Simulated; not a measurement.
# Changing one interface of Cd/AlN/Cd, part 6 of 6

Aim: how does a layer inserted at one face change the conductance of Cd/AlN/Cd? Both electrodes are Cd hcp(0001); the barrier is AlN zinc blende(111) (whole bilayers). In the first transport cell, after relaxation, the nearest pair of electrode and barrier is Cd–N at 2.76 Å, at a slant, at the lower face and Cd–Al at 3.12 Å, at a slant, at the upper one. Added layers are forced onto the same net, whatever their own spacing. All share a net of side 3.071 Å, which strains the lower electrode by +1.4 % and the barrier by -1.3 %, against typed lattice constants near PBE's. The first steps treat the bulk electrodes alone.

PBE DFT, plane waves, PAW files (the session's first sound run).

So far, transmission at the Fermi level (a spin, zone mean): step 4 (T(E) of the junction, inserted clean, atomic planes in the barrier 6) 0.00720; step 5 (conductance on a fine mesh, inserted clean, atomic planes in the barrier 6) 0.00753; step 7 (transmission over a wide range of energy, inserted 1 monolayer of Ta at the …) 0.00182; step 8 (conductance on a fine mesh, inserted 1 monolayer of Ta at the left face, gap …) 0.00285.

### 11. Conductance, inserted 2 monolayer of Ni at the left face, gap between the electrodes 13.57 Å

Level of this step: PBE DFT, plane waves, PAW files; ballistic transmission by layer matching between semi-infinite leads.

The conductance of the changed junction, on the mesh and energies of the first conductance run.

The input, input.yaml:

```yaml
crystal:
  lattice:
    - [3.071, 0.0, 0.0]
    - [-1.5355, 2.659564015, 0.0]
    - [0.0, 0.0, 85.0256247073]
  atoms:
    - { symbol: Cd, position: [0.0, 0.0, 0.082328122] }
    - { symbol: Cd, position: [0.33333333, 0.66666667, 0.1164593906] }
    - { symbol: Cd, position: [0.0, 0.0, 0.1505906592] }
    - { symbol: Cd, position: [0.33333333, 0.66666667, 0.1847219278] }
    - { symbol: Cd, position: [0.0, 0.0, 0.2188531965] }
    - { symbol: Cd, position: [0.33333333, 0.66666667, 0.2529844651] }
    - { symbol: Cd, position: [0.0, 0.0, 0.2871157337] }
    - { symbol: Cd, position: [0.33333333, 0.66666667, 0.3212470024] }
    - { symbol: Cd, position: [0.0, 0.0, 0.355378271] }
    - { symbol: Cd, position: [0.33333333, 0.66666667, 0.3895095396] }
    - { symbol: Cd, position: [0.0, 0.0, 0.4204685038] }
    - { symbol: Ni, position: [0.33333333, 0.66666667, 0.444595623], spin: 0.7 }
    - { symbol: Ni, position: [0.0, 0.0, 0.464058939], spin: 0.7 }
    - { symbol: "N", position: [0.33333333, 0.66666667, 0.482496461] }
    - { symbol: Al, position: [0.66666667, 0.33333333, 0.4899366719] }
    - { symbol: "N", position: [0.66666667, 0.33333333, 0.5124638149] }
    - { symbol: Al, position: [0.0, 0.0, 0.5199667714] }
    - { symbol: "N", position: [0.0, 0.0, 0.5424915322] }
    - { symbol: Al, position: [0.33333333, 0.66666667, 0.5503401734] }
    - { symbol: Cd, position: [0.66666667, 0.33333333, 0.5800245466] }
    - { symbol: Cd, position: [0.0, 0.0, 0.6104904604] }
    - { symbol: Cd, position: [0.66666667, 0.33333333, 0.644621729] }
    - { symbol: Cd, position: [0.0, 0.0, 0.6787529976] }
    - { symbol: Cd, position: [0.66666667, 0.33333333, 0.7128842663] }
    - { symbol: Cd, position: [0.0, 0.0, 0.7470155349] }
    - { symbol: Cd, position: [0.66666667, 0.33333333, 0.7811468035] }
    - { symbol: Cd, position: [0.0, 0.0, 0.8152780722] }
    - { symbol: Cd, position: [0.66666667, 0.33333333, 0.8494093408] }
    - { symbol: Cd, position: [0.0, 0.0, 0.8835406094] }
    - { symbol: Cd, position: [0.66666667, 0.33333333, 0.917671878] }
magnetization:
  spin_polarized: true
kpoints:
  mp_grid: { grid: [12, 12, 1] }
scf:
  occupations: { method: fermi_dirac, width: 0.1 }
  max_iter: 150
hamiltonian:
  xc: pbe
output:
  transmission:
    kmesh: [30, 30]
    e_range: [-0.26, 0.27]
    de: 0.0375
    leads: [[4, 6], [24, 26]]
```

The run is started by

```sh
> dft run input.yaml --threads 4 --pin off --max-ram 10240MiB --backend cpu --events-out ev --progress --plain --runs-dir out
```

Numbers of over 12 decimals in the logs are rounded to 6 here.

The log of the run:

```text
[...]
Crystal: 30 atoms, lattice volume = 694.449 Å³
Basis set: ecut = 420 eV, 13509 PW (Γ)
Bands: 301, of which v1, the nominal top of the filled ones, is band 250 counted from 1 (249 counted from 0)
Symmetry: 6 space group operations
[...]
k-points: 19 of 144 (time reversal used)
[...]
Starting moments: Σ|m| = 1.4 μB on 2 of 30 sites
[...]
slowest decay  : 0.0165 /Å at (0.2667, 0.0667)
[...]
filled         : 55.1 meV over the level at which it is neutral
    channels       : 6.988889e-1 up, 6.988889e-1 down
[...]
slowest decay  : 0.0168 /Å at (0.4000, 0.0333)
  junction   : crystal 0 to crystal 1, 20.06 to 62.06 Å
    transmission   : 5.499853e-3 up, 9.154735e-3 down
[...]
resistance     : 1.1549e-1 Ω µm² beyond half of each lead's own
[key lines of the parts left out:]
SCF converged after 18 iterations
Magnetization: 1.4428 μB (250.7214 up, 249.2786 down)
Free energy (F): -196046.611734 eV
Fermi energy:    10.730298 eV
```

The job ended after 23 min (4 threads of Intel Xeon at 2.50GHz (Skylake/Cascade Lake), shared host; peak memory 7.2 GiB; 84 min of CPU time).

G = 8.5e12 S/m² (1/G = 0.117 Ω µm²), 1.3 times the clean junction, a change inside the error estimates. The largest error estimate is 62 %, from the leads' potential steps. In the worse lead the potential repeats within 33 meV, which the program flags as too much for a lead, so G carries that doubt.

### 12. The runs side by side

This step: Conductance with and without an inserted layer.

No new run: the results side by side.

Ladder, by row:

```csv
level,run,G (S/m²),resistance beyond half of each lead's own (Ω µm²),core seconds
clean,converged,6.67e12,0.1483,1328
1 monolayer of Ta at the left face,converged,3.01e12,0.3302,1534
2 monolayer of Ni at the left face,converged,8.53e12,0.1155,5015
```

### 13. The same cell, other settings

This step: PBE DFT, plane waves, PAW files; ballistic transmission by layer matching between semi-infinite leads; changed: magnetization = {"spin_polarized": true}, scf.n_extra_bands = 32.

System of this step: Cd/AlN/Cd. The cell holds 28 atoms: 22 Cd, 3 N and 3 Al. Its edges and angles: a = 3.071 Å, b = 3.071 Å, c = 82.122 Å, α = 90.0°, β = 90.0°, γ = 120.0°. Regions: left electrode, 11 atoms (11 Cd); barrier, 6 atoms (3 N and 3 Al); right electrode, 11 atoms (11 Cd). Vacuum lies along c.

This run repeats an earlier one, its twin (the spectrum run, 6 atomic planes between the electrodes, clean), with three settings changed (starting moments or atoms, scf.n_extra_bands, magnetization.spin_polarized; files written aside). It is meant to test how the run responds, whether the numerical route changes the result or only the time and whether spin polarisation matters. Where the input is shown as a difference, that is against the step before, not the twin.

The input, input.yaml:

```yaml
crystal:
  lattice:
    - [3.071, 0.0, 0.0]
    - [-1.5355, 2.659564015, 0.0]
    - [0.0, 0.0, 82.1220891909]
  atoms:
    - { symbol: Cd, position: [0.0, 0.0, 0.085238942], spin: 4.0 }
    - { symbol: Cd, position: [0.33333333, 0.66666667, 0.120576967], spin: 0.5 }
    - { symbol: Cd, position: [0.0, 0.0, 0.1559149919], spin: -0.5 }
    - { symbol: Cd, position: [0.33333333, 0.66666667, 0.1912530169], spin: 2.0 }
    - { symbol: Cd, position: [0.0, 0.0, 0.2265910419], spin: -2.0 }
    - { symbol: Cd, position: [0.33333333, 0.66666667, 0.2619290668], spin: 2.0 }
    - { symbol: Cd, position: [0.0, 0.0, 0.2972670918], spin: 0.5 }
    - { symbol: Cd, position: [0.33333333, 0.66666667, 0.3326051167], spin: 0.5 }
    - { symbol: Cd, position: [0.0, 0.0, 0.3679431417], spin: -2.0 }
    - { symbol: Cd, position: [0.33333333, 0.66666667, 0.4032811666], spin: 1.0 }
    - { symbol: Cd, position: [0.0, 0.0, 0.4380902723], spin: 2.0 }
    - { symbol: "N", position: [0.33333333, 0.66666667, 0.4638568436], spin: -2.0 }
    - { symbol: Al, position: [0.66666667, 0.33333333, 0.4712172544], spin: -2.0 }
    - { symbol: "N", position: [0.66666667, 0.33333333, 0.4948842731], spin: -4.0 }
    - { symbol: Al, position: [0.0, 0.0, 0.5022948852], spin: -1.0 }
    - { symbol: "N", position: [0.0, 0.0, 0.5259421085], spin: 4.0 }
    - { symbol: Al, position: [0.33333333, 0.66666667, 0.5337181547], spin: 2.0 }
    - { symbol: Cd, position: [0.66666667, 0.33333333, 0.5649396569], spin: -1.0 }
    - { symbol: Cd, position: [0.0, 0.0, 0.5967188334], spin: -4.0 }
    - { symbol: Cd, position: [0.66666667, 0.33333333, 0.6320568583], spin: -0.5 }
    - { symbol: Cd, position: [0.0, 0.0, 0.6673948833], spin: 1.0 }
    - { symbol: Cd, position: [0.66666667, 0.33333333, 0.7027329082], spin: 2.0 }
    - { symbol: Cd, position: [0.0, 0.0, 0.7380709332], spin: 4.0 }
    - { symbol: Cd, position: [0.66666667, 0.33333333, 0.7734089581], spin: 1.0 }
    - { symbol: Cd, position: [0.0, 0.0, 0.8087469831], spin: -2.0 }
    - { symbol: Cd, position: [0.66666667, 0.33333333, 0.8440850081], spin: 2.0 }
    - { symbol: Cd, position: [0.0, 0.0, 0.879423033], spin: 2.0 }
    - { symbol: Cd, position: [0.66666667, 0.33333333, 0.914761058], spin: -2.0 }
kpoints:
  mp_grid: { grid: [12, 12, 1] }
scf:
  occupations: { method: fermi_dirac, width: 0.1 }
  max_iter: 150
  n_extra_bands: 32
hamiltonian:
  xc: pbe
output:
  transmission:
    kmesh: [12, 12]
    e_range: [-2.5, 2.5]
    de: 0.1
    leads: [[4, 6], [22, 24]]
  dos: { projected: true, e_range: [-6, 5], de: 0.05 }
  write_potential: true
  write_density: true
  volumetric_format: npy
magnetization:
  spin_polarized: true
```

The log of the run:

```text
Error: inconsistent input (output.transmission.leads, crystal): the sites of the lead [4, 6] differ in their species, or no multiple of their step up to half the cell repeats the moments and Hubbard potentials there.
List the leads and leave barriers out. Name each by two sites of one ion a step apart, counted from 0. A search, which can't tell a lead from a barrier or a film with its gap, finds:
  [0, 0]  Cd22N3Al3, period 82.1221 Å from a height of 0.00 Å
```

It took 0.17 s on 4 threads; peak memory 0.089 GiB.

The input was rejected at the start.

The program's message: “Error: inconsistent input (output.transmission.leads, crystal): the sites of the lead [4, 6] differ in their species, or no multiple of their step up to half the cell repeats the moments and Hubbard p …”

### 14. Outcome

```json
{"conductance, clean": "6.7e12 S/m²", "conductance, 1 monolayer of Ta at the left face": "3.0e12 S/m²", "conductance, 2 monolayer of Ni at the left face": "8.5e12 S/m²"}
```

With 1 monolayer of Ta at the left face the conductance is 0.45 times that of the clean junction. With 2 monolayer of Ni at the left face the conductance is 1.3 times that of the clean junction, a change inside the error estimates. The program's largest error estimate on these conductances is 72 %, from the leads' potential steps, in the run that gave 3.0e12 S/m². In 3 of these 3 runs a lead's potential steps by more than 25 meV, which the program flags as too much. No spin-orbit coupling, phonons, disorder or image charges enter; the interfaces are ordered, one cell wide and lattice-matched by strain. Semilocal gaps are too small, which can bring a band edge of the barrier nearer to the Fermi level than it is.

[Logs are printed without paths, hosts, clocks, repeated set-up lines and the standing remarks that a program may print on its own settings, such as how far it seeks lower states.]

[Hosts, paths, dates, database ids (printed as entryN), source tags and the programs' standing remarks are cut or masked in the printed files.]
